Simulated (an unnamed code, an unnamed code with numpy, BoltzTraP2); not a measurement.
# Rb3SeF (invented, antiperovskite type): deformation potentials from strained cells, part 2 of 2

What does a small strain do to the gap and valleys of Rb3SeF (invented, antiperovskite type)? The cell was relaxed beforehand at this level; its volume lies 23.4 % under that of the starting entry.

unnamed code; DFT PBEsol, scalar-relativistic, plane waves, PAW.

So far. Step 7 (Strained cell: along z, -0.5 %): The run ends at a pressure of 0.05 GPa. Step 8 (Strained cell: shear along [111], +0.5 %): The run ends at a pressure of -0.01 GPa.

## Step 9: Strained cell: shear along [111], -0.5 %

The opposite sign, so that central differences cancel the even orders.

The cell differs from the one that the last finished run ended in (α 89.4 → 90.6°, β 89.4 → 90.6°, γ 89.4 → 90.6°).

File input.yaml:

```yaml
crystal:
  lattice:
    - [6.4041986386, -0.0320209932, -0.0320209932]
    - [-0.0320209932, 6.4041986386, -0.0320209932]
    - [-0.0320209932, -0.0320209932, 6.4041986386]
  atoms:
    - { symbol: F, position: [0.0, 0.0, 0.0] }
    - { symbol: Se, position: [0.5, 0.5, 0.5] }
    - { symbol: Rb, position: [0.5, 0.5, 0.0] }
    - { symbol: Rb, position: [0.5, 0.0, 0.5] }
    - { symbol: Rb, position: [0.0, 0.5, 0.5] }
kpoints:
  mp_grid: { grid: [4, 4, 4] }
hamiltonian:
  xc: pbesol
scf:
  occupations: { method: gaussian, width: 0.01 }
  n_extra_bands: 9
output:
  forces: true
  stress: true
  eigenvalues: true
  eigenstates: { kpoints: [[0.0, 0.0, 0.0], [0.0, 0.0, 0.0]] }
  write_potential: true
  volumetric_format: npy
```

The run is started by

```bash
dft run input.yaml --threads 4 --pin off --max-ram 9216MiB --backend cpu --events-out ev --progress --plain --runs-dir out
```

Numbers of over 12 decimals in the logs are rounded to 6 here.

Log:

```text
[...]
Crystal: 5 atoms, lattice volume = 262.641 Å³
Basis set: ecut = 420 eV, 5119 PW (Γ), exchange–correlation on 90×90×90 points (8 copies of the dense FFT grid, shifted against one another)
Bands: 34, of which v1, the nominal top of the filled ones, is band 25 counted from 1 (24 counted from 0)
Symmetry: 12 space group operations
[...]
k-points: 13 of 64
[...]
k-point 0: bands = [... 21 lower, 0.5397, 1.1640, 1.1640, 1.1655, 2.7564, 5.0513, 5.0513, 5.3455, ... 5 higher]
  k-point 1: bands = [... 21 lower, 0.5396, 0.6852, 1.1193, 1.1199, 3.1526, 4.8813, 5.3720, 5.4465, ... 5 higher]
  k-point 2: bands = [... 21 lower, 0.5395, 0.5396, 1.0763, 1.0765, 3.8661, 4.1909, 5.5562, 5.7049, ... 5 higher]
  k-point 12: bands = [... 21 lower, 0.1683, 0.5252, 0.5252, 0.5259, 5.1712, 5.6485, 5.6485, 5.6724, ... 5 higher]
[key lines of the parts left out:]
SCF converged after 8 iterations
Free energy (F): -15878.938445 eV
Fermi energy:    1.960940 eV
P = ⅓ Tr σ = -0.0064 GPa (-0.064 kbar)
```

Run time: 3 s. Hardware: 4 threads of Arm Neoverse V2, shared host; peak memory 0.58 GiB.

From the run's Fermi level; bands 1 to 25 are filled. Levels at the listed points:

| k1 | k2 | k3 | band 23 (eV) | band 24 (eV) | band 25 (eV) | band 26 (eV) | band 27 (eV) | band 28 (eV) |
| --- | --- | --- | --- | --- | --- | --- | --- | --- |
| 0 | 0 | 0 | -0.7969 | -0.7969 | -0.7954 | 0.7954 | 3.09 | 3.09 |
| 0 | 0 | 0 | -0.7969 | -0.7969 | -0.7954 | 0.7954 | 3.09 | 3.09 |

The run ends at a pressure of -0.01 GPa.

## Step 10: Deformation potentials

Levels of different cells share no zero. Differences between bands need none; single edges are taken against the potential at the nuclei and a deep semicore band.

This step: DFT PBEsol, scalar-relativistic, plane waves, PAW (unnamed code with numpy post-processing).

This step gave:

```yaml
bulk_modulus: 10 GPa
conduction_volume_potential: 0.378 eV, from the deepest semicore band
valence_volume_potential: -0.313 eV, from the deepest semicore band
c11: 28.2 GPa
c12: 0.8 GPa
c44: 1.9 GPa
shear_deformation_potential_b: -1.445 eV (Bir-Pikus, valence band at Γ)
shear_deformation_potential_d: -0.049 eV (Bir-Pikus, valence band at Γ)
effective_acoustic_potentials: 0.38, 2.45 eV, electrons and holes, as the scattering model takes them: the volume part, with a shear part where a uniaxial potential or b and d were obtained; below cubic symmetry the r.m.s. over the strain directions that were run, each counted once
volume_deformation_potential_of_the_gap: 0.691 eV, dE_gap/dlnV
pressure_coefficient_of_the_gap: -69.3 meV/GPa
```

Central differences at +-0.005; hydro per unit volume strain; trig: xy = yz = xz; mean over a degenerate set; potential at the nuclei: smooth potential under a Gaussian of 0.2 Å, mean over atoms; neither reference gives absolute potentials. Deformation, by row:

```
strain        band  point  kx (Å⁻¹)  ky (Å⁻¹)  kz (Å⁻¹)  dE/d(strain), from the electrostatic potential at the nuclei (eV)  the same from the deepest semicore band (eV)  lowest branch less the mean (eV)  highest branch less the mean (eV)
 hydro  conduction      Γ         0         0         0                                                              0.564                                         0.378                                 -                                  -
 hydro     valence      Γ         0         0         0                                                             -0.127                                        -0.313                                 0                                  0
    zz  conduction      Γ         0         0         0                                                              0.564                                         0.372                                 -                                  -
    zz     valence      Γ         0         0         0                                                             -0.125                                        -0.316                            -2.891                              1.445
  trig  conduction      Γ         0         0         0                                                                  0                                             0                                 -                                  -
  trig     valence      Γ         0         0         0                                                             -0.001                                        -0.001                            -0.169                              0.084
```

One per cent more volume, by uniform scaling, moves the gap of 1.59 eV by +7 meV.

## Step 11: Summary of results

| Quantity | Value |
| --- | --- |
| bulk modulus | 10 GPa |
| conduction volume potential | 0.378 eV, from the deepest semicore band |
| valence volume potential | -0.313 eV, from the deepest semicore band |
| C11 | 28.2 GPa |
| C12 | 0.8 GPa |
| C44 | 1.9 GPa |
| shear deformation potential b | -1.445 eV (Bir-Pikus, valence band at Γ) |
| shear deformation potential d | -0.049 eV (Bir-Pikus, valence band at Γ) |
| effective acoustic potentials | 0.38, 2.45 eV, electrons and holes, as the scattering model takes them: the volume part, with a shear part where a uniaxial potential or b and d were obtained; below cubic symmetry the r.m.s. over the strain directions that were run, each counted once |
| volume deformation potential of the gap | 0.691 eV, dE_gap/dlnV |
| pressure coefficient of the gap | -69.3 meV/GPa |

**Reading.** The gap changes by 0.69 eV per unit of uniform volume strain, and by -69 meV per GPa of hydrostatic pressure. Uniform shrinking of the cell narrows the gap. Differences between bands need no reference. Shifts of a single edge depend on the reference, and neither one used here is absolute. Spin–orbit coupling is left out, which can shift and split bands of the heavier elements. The structure was built on a prototype and is not known to exist; its stability against other structures was not tested. A zone-centre mode is imaginary: this structure is unstable and would distort. Heavy hole masses rest on level differences of a few meV, which the changing plane-wave count disturbs at this cutoff; they can be off by a quarter.

[Launcher and loader lines and one remark on files are left out of these logs.]

[Logs are printed without paths, hosts, clocks, repeated set-up lines and the standing remarks that a program may print on its own settings, such as how far it seeks lower states.]

[Hosts, paths, dates, database ids (printed as entryN), source tags and the programs' standing remarks are cut or masked in the printed files.]
